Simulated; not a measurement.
# Interface layers in Al/LiH/Os, part 6 of 7

Aim: how does a layer inserted at one face change the conductance of Al/LiH/Os? The lower electrode is Al fcc(111), the upper one Os hcp(0001); the barrier is LiH rock salt(111) (H and H faces). In the first transport cell, after relaxation, the nearest pair of electrode and barrier is Al–H at 2.30 Å, at a slant, at the lower face and Os–H at 1.95 Å, at a slant, at the upper one. Added layers are forced onto the same net, whatever their own spacing. All share a net of side 2.835 Å, which strains the lower electrode by -0.8 %, the upper one by +3.1 % and the barrier by +0.0 %, against typed lattice constants near PBE's. The first steps treat the bulk electrodes alone.

PBE DFT, plane waves, PAW files (the session's first sound run).

So far, transmission at the Fermi level (a spin, zone mean): step 5 (transmission over a wide range of energy, inserted clean, atomic planes in the …) 0.00939; step 6 (conductance on a fine mesh, inserted clean, atomic planes in the barrier 9) 0.00768. Also channels of the lower lead: step 5 1.34; step 6 1.31.

## Step 9: Conductance on a fine mesh, inserted 2 monolayer of Cr at the left face, gap between the electrodes 15.5 Å

Level of this step: PBE DFT, plane waves, PAW files; ballistic transmission by layer matching between semi-infinite leads.

The conductance of the changed junction, on the mesh and energies of the first conductance run.

input.yaml

```yaml
crystal:
  lattice:
    - [2.835, 0.0, 0.0]
    - [-1.4175, 2.4551820197, 0.0]
    - [0.0, 0.0, 67.2773838786]
  atoms:
    - { symbol: Al, position: [0.66666667, 0.33333333, 0.1040468519] }
    - { symbol: Al, position: [0.0, 0.0, 0.1387713973] }
    - { symbol: Al, position: [0.33333333, 0.66666667, 0.1734959426] }
    - { symbol: Al, position: [0.66666667, 0.33333333, 0.2082204879] }
    - { symbol: Al, position: [0.0, 0.0, 0.2429450333] }
    - { symbol: Al, position: [0.33333333, 0.66666667, 0.2776695786] }
    - { symbol: Al, position: [0.66666667, 0.33333333, 0.3123941239] }
    - { symbol: Al, position: [0.0, 0.0, 0.347783643] }
    - { symbol: Cr, position: [0.33333333, 0.66666667, 0.3788831006], spin: 3.0 }
    - { symbol: Cr, position: [0.66666667, 0.33333333, 0.4030561802], spin: 3.0 }
    - { symbol: H, position: [0.0, 0.0, 0.4179320932] }
    - { symbol: Li, position: [0.33333333, 0.66666667, 0.4390662542] }
    - { symbol: H, position: [0.66666667, 0.33333333, 0.4548517866] }
    - { symbol: Li, position: [0.0, 0.0, 0.4736705334] }
    - { symbol: H, position: [0.33333333, 0.66666667, 0.4895856] }
    - { symbol: Li, position: [0.66666667, 0.33333333, 0.5079845789] }
    - { symbol: H, position: [0.0, 0.0, 0.5242002912] }
    - { symbol: Li, position: [0.33333333, 0.66666667, 0.5428895586] }
    - { symbol: H, position: [0.66666667, 0.33333333, 0.5623426346] }
    - { symbol: Os, position: [0.0, 0.0, 0.5782365586] }
    - { symbol: Os, position: [0.33333333, 0.66666667, 0.6097639031] }
    - { symbol: Os, position: [0.0, 0.0, 0.6415627081] }
    - { symbol: Os, position: [0.33333333, 0.66666667, 0.6733615131] }
    - { symbol: Os, position: [0.0, 0.0, 0.7051603181] }
    - { symbol: Os, position: [0.33333333, 0.66666667, 0.7369591231] }
    - { symbol: Os, position: [0.0, 0.0, 0.7687579281] }
    - { symbol: Os, position: [0.33333333, 0.66666667, 0.8005567331] }
    - { symbol: Os, position: [0.0, 0.0, 0.8323555381] }
    - { symbol: Os, position: [0.33333333, 0.66666667, 0.8641543431] }
    - { symbol: Os, position: [0.0, 0.0, 0.8959531481] }
magnetization:
  spin_polarized: true
kpoints:
  mp_grid: { grid: [12, 12, 1] }
scf:
  occupations: { method: fermi_dirac, width: 0.1 }
  max_iter: 150
hamiltonian:
  xc: pbe
output:
  transmission:
    kmesh: [36, 36]
    e_range: [-0.26, 0.27]
    de: 0.0375
    leads: [[3, 4], [24, 26]]
```

Run with:

```
dft run input.yaml --threads 4 --pin off --max-ram 10240MiB --backend cpu --events-out ev --progress --plain --runs-dir out
```

Numbers of over 12 decimals in the logs are rounded to 6 here.

What it wrote:

```text
[...]
Crystal: 30 atoms, lattice volume = 468.280 Å³
Basis set: ecut = 420 eV, 9213 PW (Γ)
Bands: 156, of which v1, the nominal top of the filled ones, is band 123 counted from 1 (122 counted from 0)
Symmetry: 6 space group operations
[...]
k-points: 19 of 144 (time reversal used)
[...]
Starting moments: Σ|m| = 6 μB on 2 of 30 sites
[...]
SCF iter   1: F=—  HF=-137193.388328 eV  |F-HF|=—  |Δ(HF+E_count)|=         —  Δρ=7.26e-2 (↑7.26e-2 ↓3.79e-2)  dr2=3.32e2  dr2_m=9.06e0  M=0.750 μB ∫|m|=0.978 μB  β_m=0.30  ethr=3.10e-3  ⟨swp⟩=9.1  Hψ=27262  notcnv=0  defer=12
[...]
SCF iter  17: F=-137183.365737 eV  HF=-137183.365737 eV  |F-HF|=3.90e-8  |Δ(HF+E_count)|=    0.00e0  Δρ=4.61e-7 (↑4.61e-7 ↓3.12e-7)  dr2=4.02e-8  dr2_m=1.68e-10  M=-0.000 μB ∫|m|=0.000 μB  ethr=6.04e-12  ⟨swp⟩=11.1  Hψ=22394  notcnv=0
SCF 1 converged in 17 iterations: F = -137183.365737 eV  dr2 = 4.02e-8
[...]
transmission: 1375 of 13716 steps passed
transmission: 2749 of 13716 steps passed
[...]
transmission: 13716 of 13716 steps passed
Starting moments: Σ|m| = 54 μB on 13 of 30 sites
SCF iter   1: F=—  HF=-137164.252516 eV  |F-HF|=—  |Δ(HF+E_count)|=         —  Δρ=1.61e-1 (↑1.61e-1 ↓1.18e-1)  dr2=1.57e2  dr2_m=8.03e1  M=12.848 μB ∫|m|=13.191 μB  β_m=0.30  ethr=3.10e-3  ⟨swp⟩=7.9  Hψ=28696  notcnv=0
[...]
SCF iter  29: F=-137183.365737 eV  HF=-137183.365737 eV  |F-HF|=2.47e-9  |Δ(HF+E_count)|=  7.28e-10  Δρ=1.80e-7 (↑1.57e-7 ↓1.80e-7)  dr2=7.24e-10  dr2_m=4.14e-11  M=-0.000 μB ∫|m|=0.000 μB  ethr=6.68e-12  ⟨swp⟩=1.0  Hψ=12488  notcnv=0
SCF 2 converged in 29 iterations: F = -137183.365737 eV  dr2 = 7.24e-10
[...]
SCF converged after 17 iterations
Magnetization: -0.0000 μB (122.5000 up, 122.5000 down)
Absolute magnetization: 0.0001 μB (∫|ρ↑−ρ↓|, with the PAW one-centre terms)
[...]
Per-site moments (μB) at R_I (Å): [(-1.3461937119717518e-7, 1.169437), (-1.441540720750377e-7, 1.169437), (7.352112687183727e-8, 1.169437), (-1.4914477740489225e-7, 1.169437), (1.596909713906325e-7, 1.169437), (-2.510800228891782e-7, 1.169437), (5.495202732098477e-7, 1.169437), (-1.1742504654344135e-6, 1.095788), (1.4646185052791995e-5, 0.951788), (-3.9219482759054776e-5, 0.791388), (2.9157875060788525e-7, 0.791388), [...]
Free energy (F): -137183.365737 eV
[...]
Internal energy: -137182.885672 eV  (E = F + TS)
E sigma→0 (E₀):  -137183.125704 eV
Entropy (-TS):   -0.480065 eV (-16.002 meV/atom)
Fermi energy:    11.288357 eV
[...]
--- Band table (eV; the first three rows and the last of 38) ---
  k-point 0 ↑: bands = [... 119 lower, 10.0508, 10.1512, 10.1512, 10.3160, 10.5469, 10.5469, 10.5982, 11.0849, ... 29 higher]
  k-point 1 ↑: bands = [... 119 lower, 9.9904, 10.1018, 10.1519, 10.2625, 10.4712, 10.4847, 10.5639, 10.7630, ... 29 higher]
  k-point 2 ↑: bands = [... 119 lower, 10.0793, 10.1296, 10.1586, 10.2743, 10.5136, 10.5583, 10.5838, 10.9132, ... 29 higher]
  k-point 18 ↓: bands = [... 119 lower, 10.4826, 10.7422, 10.7742, 11.0216, 11.4046, 11.7063, 11.9759, 12.1230, ... 29 higher]
--- Transmission ---
  basis      : 61 plane waves across, 54 finite elements along
  points     : 127, standing for a mesh of 36 x 36
[...]
filled         : 59.5 meV under the level at which it is neutral
    channels       : 1.306327e0 up, 1.306327e0 down
[...]
slowest decay  : 0.0762 /Å at (0.3333, 0.3056)
[...]
filled         : 8.0 meV under the level at which it is neutral
    channels       : 1.274691e0 up, 1.274691e0 down
[...]
slowest decay  : 0.0258 /Å at (0.3056, 0.0000)
  junction   : crystal 0 to crystal 1, 14.48 to 47.07 Å
    transmission   : 7.731335e-3 up, 7.734142e-3 down
[...]
resistance     : 9.4823e-2 Ω µm² beyond half of each lead's own
```

Elapsed: 13 min, on 4 threads of Arm Neoverse V1, shared host; peak memory 3.2 GiB; 49 min of CPU time.

Numbers from this step:

```
transmission at the Fermi level, spin up      : 0.007731
transmission at the Fermi level, spin down    : 0.007734
junction conductance                          : 1.05e13 S/m²
error estimates by source, in the log's order : 0.1, 0.1, 31, 41.6, 59.9 %
resistance-area product beyond the leads      : 0.09482 Ω um²
```

Each spin. Table of transmission, zone mean by energy, zero at the Fermi level:

| energy (eV) | transmission, up | transmission, down |
| --- | --- | --- |
| -0.260 | 0.00457 | 0.00457 |
| -0.223 | 0.00336 | 0.00336 |
| -0.185 | 0.00707 | 0.00707 |
| -0.147 | 0.00519 | 0.00519 |
| -0.110 | 0.00482 | 0.00483 |
| -0.072 | 0.00506 | 0.00506 |
| -0.035 | 0.00604 | 0.00604 |
| 0.003 | 0.00773 | 0.00773 |
| 0.040 | 0.0147 | 0.0147 |
| 0.077 | 0.0171 | 0.0171 |
| 0.115 | 0.0165 | 0.0165 |
| 0.152 | 0.0198 | 0.0198 |
| 0.190 | 0.0288 | 0.0288 |
| 0.228 | 0.0277 | 0.0277 |
| 0.265 | 0.0282 | 0.0282 |

Each spin. The open channels, zone mean by energy, zero at the Fermi level:

```
energy (eV)  lower lead, up  upper lead, up  lower lead, down  upper lead, down
     -0.260            1.25            1.31              1.25              1.31
     -0.223            1.26            1.30              1.26              1.30
     -0.185            1.28            1.30              1.28              1.30
     -0.147            1.27            1.28              1.27              1.28
     -0.110            1.26            1.25              1.26              1.25
     -0.072            1.28            1.28              1.28              1.28
     -0.035            1.32            1.28              1.32              1.28
      0.003            1.31            1.27              1.31              1.27
      0.040            1.32            1.27              1.32              1.27
      0.077            1.34            1.26              1.34              1.26
      0.115            1.35            1.24              1.35              1.24
      0.152            1.36            1.22              1.36              1.22
      0.190            1.36            1.27              1.36              1.27
      0.228            1.38            1.27              1.38              1.27
      0.265            1.39            1.27              1.39              1.27
```

Transmission over k1 and k2. At 0.0025 eV from the Fermi level, spin up; zeros and values more than six decades under the largest are shown at that floor.

log10 of the mean of each cell. Values, 12 rows by 16 columns:
```
-1.3 -1.3 -1.9 -2.6 -4.1 -3.2 -2.0 -1.4 -1.4 -1.4 -1.9 -3.1 -4.1 -3.3 -2.1 -1.5
-1.9 -2.0 -2.6 -2.2 -3.4 -3.1 -2.4 -2.3 -2.3 -1.8 -2.3 -3.1 -4.0 -4.8 -3.6 -2.6
-3.4 -2.7 -2.2 -2.3 -2.2 -2.5 -2.6 -2.2 -2.3 -2.2 -3.0 -3.6 -4.4 -4.2 -4.0 -4.2
-3.3 -4.1 -3.2 -2.4 -2.4 -3.1 -4.2 -3.1 -2.5 -2.4 -2.8 -3.9 -3.7 -3.1 -2.9 -2.9
-1.6 -2.3 -2.4 -2.5 -3.2 -5.1 -4.9 -4.9 -5.0 -4.0 -2.9 -2.6 -2.4 -2.2 -1.6 -1.5
-1.4 -1.6 -2.5 -2.3 -2.4 -3.7 -4.9 -5.0 -5.0 -4.9 -3.9 -2.3 -2.3 -2.4 -1.6 -1.4
-1.3 -1.3 -1.9 -2.1 -2.3 -2.7 -4.6 -4.9 -5.0 -5.0 -5.1 -3.1 -2.2 -2.3 -2.1 -1.4
-2.0 -1.8 -2.3 -2.7 -3.4 -2.6 -2.9 -3.6 -4.9 -5.0 -5.1 -3.6 -2.7 -2.7 -3.0 -2.4
-3.5 -3.4 -3.3 -3.6 -4.2 -3.7 -2.7 -2.3 -2.4 -3.0 -3.3 -2.4 -2.2 -2.8 -4.8 -4.0
-3.3 -3.9 -6.2 -4.6 -3.7 -3.0 -2.2 -2.2 -2.4 -2.5 -2.6 -2.4 -2.4 -2.3 -2.2 -2.6
-1.6 -2.6 -3.7 -4.5 -3.5 -2.5 -1.6 -1.5 -2.4 -2.1 -3.1 -4.7 -2.4 -2.2 -2.3 -1.5
-1.4 -1.5 -2.6 -3.6 -3.7 -2.5 -1.5 -1.4 -1.3 -1.5 -2.5 -3.5 -3.6 -2.4 -1.4 -1.4
```
Columns: k1 (b1) from -0.5 to 0.472; rows upwards: k2 (b2) from -0.5 to 0.472.

Transmission over k1 and k2. At 0.0025 eV from the Fermi level, spin dn; zeros and values more than six decades under the largest are shown at that floor.

log10 of the mean of each cell. Values, 12 rows by 16 columns:
```
-1.3 -1.3 -1.9 -2.6 -4.1 -3.2 -2.0 -1.4 -1.4 -1.4 -1.9 -3.1 -4.1 -3.3 -2.1 -1.5
-1.9 -2.0 -2.6 -2.2 -3.4 -3.1 -2.4 -2.3 -2.3 -1.8 -2.3 -3.1 -4.0 -4.8 -3.6 -2.6
-3.4 -2.7 -2.2 -2.3 -2.2 -2.5 -2.6 -2.2 -2.3 -2.2 -3.0 -3.6 -4.4 -4.2 -4.0 -4.2
-3.3 -4.1 -3.2 -2.4 -2.4 -3.1 -4.2 -3.1 -2.5 -2.4 -2.8 -3.9 -3.7 -3.1 -2.9 -2.9
-1.6 -2.3 -2.4 -2.5 -3.2 -5.1 -4.9 -4.9 -5.0 -4.0 -2.9 -2.6 -2.4 -2.2 -1.6 -1.5
-1.4 -1.6 -2.5 -2.3 -2.4 -3.7 -4.9 -5.0 -5.0 -4.9 -3.9 -2.3 -2.3 -2.4 -1.6 -1.4
-1.3 -1.3 -1.9 -2.1 -2.3 -2.7 -4.6 -4.9 -5.0 -5.0 -5.1 -3.1 -2.2 -2.3 -2.1 -1.4
-2.0 -1.8 -2.3 -2.7 -3.4 -2.6 -2.9 -3.6 -4.9 -5.0 -5.1 -3.6 -2.7 -2.7 -3.0 -2.4
-3.5 -3.4 -3.3 -3.6 -4.2 -3.7 -2.7 -2.3 -2.4 -3.0 -3.3 -2.4 -2.2 -2.8 -4.8 -4.0
-3.3 -3.9 -6.2 -4.6 -3.7 -3.0 -2.2 -2.2 -2.4 -2.5 -2.6 -2.4 -2.4 -2.3 -2.2 -2.6
-1.6 -2.6 -3.7 -4.5 -3.5 -2.5 -1.6 -1.5 -2.4 -2.1 -3.1 -4.7 -2.4 -2.2 -2.3 -1.5
-1.4 -1.5 -2.6 -3.6 -3.7 -2.5 -1.5 -1.4 -1.3 -1.5 -2.5 -3.5 -3.6 -2.4 -1.4 -1.4
```
Columns: k1 (b1) from -0.5 to 0.472; rows upwards: k2 (b2) from -0.5 to 0.472.

G = 1.0e13 S/m² (1/G = 0.0955 Ω µm²), 1.1 times the clean junction, a change inside the error estimates. The largest error estimate is 60 %, from the leads' distance from neutrality. In the worse lead the potential repeats within 16 meV, which the program lets pass, though it still puts 42 % of error on the junction's conductance through them.

## Step 10: Relaxation, 18 atoms, spin collinear, inserted 1 monolayer of Ni at the left face

This step: PBE DFT, plane waves, PAW files.

System of this step: Al/1 monolayer of Ni/LiH/Os. The cell holds 18 atoms: 4 Al, 1 Ni, 5 H, 4 Li and 4 Os. Cell: a = 2.835 Å, b = 2.835 Å, c = 42.770 Å, α = 90.0°, β = 90.0°, γ = 120.0°. Vacuum lies along c.

The new interface needs a relaxation of its own, since bond lengths at the faces set the dipole and the overlap. A short slab in vacuum serves: only the barrier and the layers next to it are taken over, and later cells can add or drop layers in the barrier's middle. The dipole correction removes the field that unlike faces would set up across the vacuum.

input.yaml

```yaml
crystal:
  lattice:
    - [2.835, 0.0, 0.0]
    - [-1.4175, 2.4551820197, 0.0]
    - [0.0, 0.0, 42.7700616878]
  atoms:
    - { symbol: Al, position: [0.0, 0.0, 0.1870467258] }
    - { symbol: Al, position: [0.33333333, 0.66666667, 0.241872557] }
    - { symbol: Al, position: [0.66666667, 0.33333333, 0.2966983882] }
    - { symbol: Al, position: [0.0, 0.0, 0.3515242195] }
    - { symbol: Ni, position: [0.33333333, 0.66666667, 0.39570674], spin: 0.7 }
    - { symbol: H, position: [0.66666667, 0.33333333, 0.4214256648] }
    - { symbol: Li, position: [0.0, 0.0, 0.4484943576] }
    - { symbol: H, position: [0.33333333, 0.66666667, 0.4755630503] }
    - { symbol: Li, position: [0.66666667, 0.33333333, 0.5026317431] }
    - { symbol: H, position: [0.0, 0.0, 0.5297004359] }
    - { symbol: Li, position: [0.33333333, 0.66666667, 0.5567691287] }
    - { symbol: H, position: [0.66666667, 0.33333333, 0.5838378215] }
    - { symbol: Li, position: [0.0, 0.0, 0.6109065143] }
    - { symbol: H, position: [0.33333333, 0.66666667, 0.637975207] }
    - { symbol: Os, position: [0.66666667, 0.33333333, 0.6636941318] }
    - { symbol: Os, position: [0.0, 0.0, 0.7134471793] }
    - { symbol: Os, position: [0.66666667, 0.33333333, 0.7632002268] }
    - { symbol: Os, position: [0.0, 0.0, 0.8129532742] }
magnetization:
  spin_polarized: true
kpoints:
  mp_grid: { grid: [12, 12, 1] }
scf:
  occupations: { method: fermi_dirac, width: 0.1 }
  max_iter: 150
hamiltonian:
  xc: pbe
efield:
  axis: 3
  dipole_correction: true
relax:
  f_tol: 0.04
  max_steps: 60
output:
  forces: true
```

What it wrote:

```text
[...]
Crystal: 18 atoms, lattice volume = 297.698 Å³
Basis set: ecut = 420 eV, 5867 PW (Γ), exchange–correlation on 40×40×576 points (8 copies of the dense FFT grid, shifted against one another)
Bands: 74, of which v1, the nominal top of the filled ones, is band 56 counted from 1 (55 counted from 0)
[...]
- { symbol: Li, position: [-1.8273119947517846e-17, 1.4391779952674152e-17, 0.610199] }
    - { symbol: H, position: [0.333333, 0.666667, 0.641653] }
    - { symbol: Os, position: [0.666667, 0.333333, 0.666511] }
    - { symbol: Os, position: [-1.175425705578133e-17, 1.439177995267416e-17, 0.716110] }
    - { symbol: Os, position: [0.666667, 0.333333, 0.765764] }
[...]
[key lines of the parts left out:]
SCF converged after 8 iterations
Magnetization: -0.0000 μB (55.5000 up, 55.5000 down)
Free energy (F): -54427.217505 eV
Fermi energy:    6.482048 eV
Dipole field:    D = -0.025657 V/Å  (p = -0.042210 e·Å, saw-weighted, corrected)
Work function:   Φ+ = 5.1941 eV   Φ− = 4.0968 eV
```

Run time: 1.8 min. Hardware: 4 threads; peak memory 1.2 GiB.

Step by step:

```
step  energy less that of the first step (eV)  largest force component (eV/Å)
   1                                   0.0000                          0.8888
   2                                  -0.1181                          1.8136
   3                                  -0.2396                          0.3172
   4                                  -0.2467                          0.0744
   5                                  -0.2479                          0.0301
```

Forces are held to the 6 operations that the run works with; a distortion that breaks them can't arise in this run.

The atoms that moved most (Å):

| atom | dx | dy | dz | length |
| --- | --- | --- | --- | --- |
| H6 | 0.000 | 0.000 | -0.334 | 0.334 |
| H14 | 0.000 | 0.000 | 0.157 | 0.157 |
| Os15 | 0.000 | 0.000 | 0.120 | 0.120 |
| Os16 | 0.000 | 0.000 | 0.114 | 0.114 |
| Os17 | 0.000 | 0.000 | 0.110 | 0.110 |
| H8 | 0.000 | 0.000 | -0.098 | 0.098 |
| Al2 | 0.000 | 0.000 | 0.090 | 0.090 |
| H10 | 0.000 | 0.000 | -0.088 | 0.088 |

The relaxed structure:

```cif
data_structure
_symmetry_space_group_name_H-M 'P 1'
_symmetry_Int_Tables_number 1
_cell_length_a 2.8350
_cell_length_b 2.8350
_cell_length_c 42.7701
_cell_angle_alpha 90.000
_cell_angle_beta 90.000
_cell_angle_gamma 120.000
_cell_volume 297.70
loop_
_atom_site_label
_atom_site_type_symbol
_atom_site_fract_x
_atom_site_fract_y
_atom_site_fract_z
_atom_site_occupancy
Al1 Al 0.00000 0.00000 0.18861 1
Al2 Al 0.33333 0.66667 0.24399 1
Al3 Al 0.66667 0.33333 0.29799 1
Al4 Al 0.00000 0.00000 0.35254 1
Ni5 Ni 0.33333 0.66667 0.39643 1
H6 H 0.66667 0.33333 0.41362 1
Li7 Li 0.00000 0.00000 0.44673 1
H8 H 0.33333 0.66667 0.47328 1
Li9 Li 0.66667 0.33333 0.50126 1
H10 H 0.00000 0.00000 0.52765 1
Li11 Li 0.33333 0.66667 0.55521 1
H12 H 0.66667 0.33333 0.58203 1
Li13 Li 0.00000 0.00000 0.61020 1
H14 H 0.33333 0.66667 0.64165 1
Os15 Os 0.66667 0.33333 0.66651 1
Os16 Os 0.00000 0.00000 0.71611 1
Os17 Os 0.66667 0.33333 0.76576 1
Os18 Os 0.00000 0.00000 0.81388 1
```

The largest force component on a free atom ends at 0.030 eV/Å. At one or more of this run's solves the program warned of density in the dipole ramp over its bound, where dipole, forces and levels can be off.

[end of part 6 of 7]

[Logs are printed without paths, hosts, clocks, repeated set-up lines and the standing remarks that a program may print on its own settings, such as how far it seeks lower states.]

[Hosts, paths, dates, database ids (printed as entryN), source tags and the programs' standing remarks are cut or masked in the printed files.]
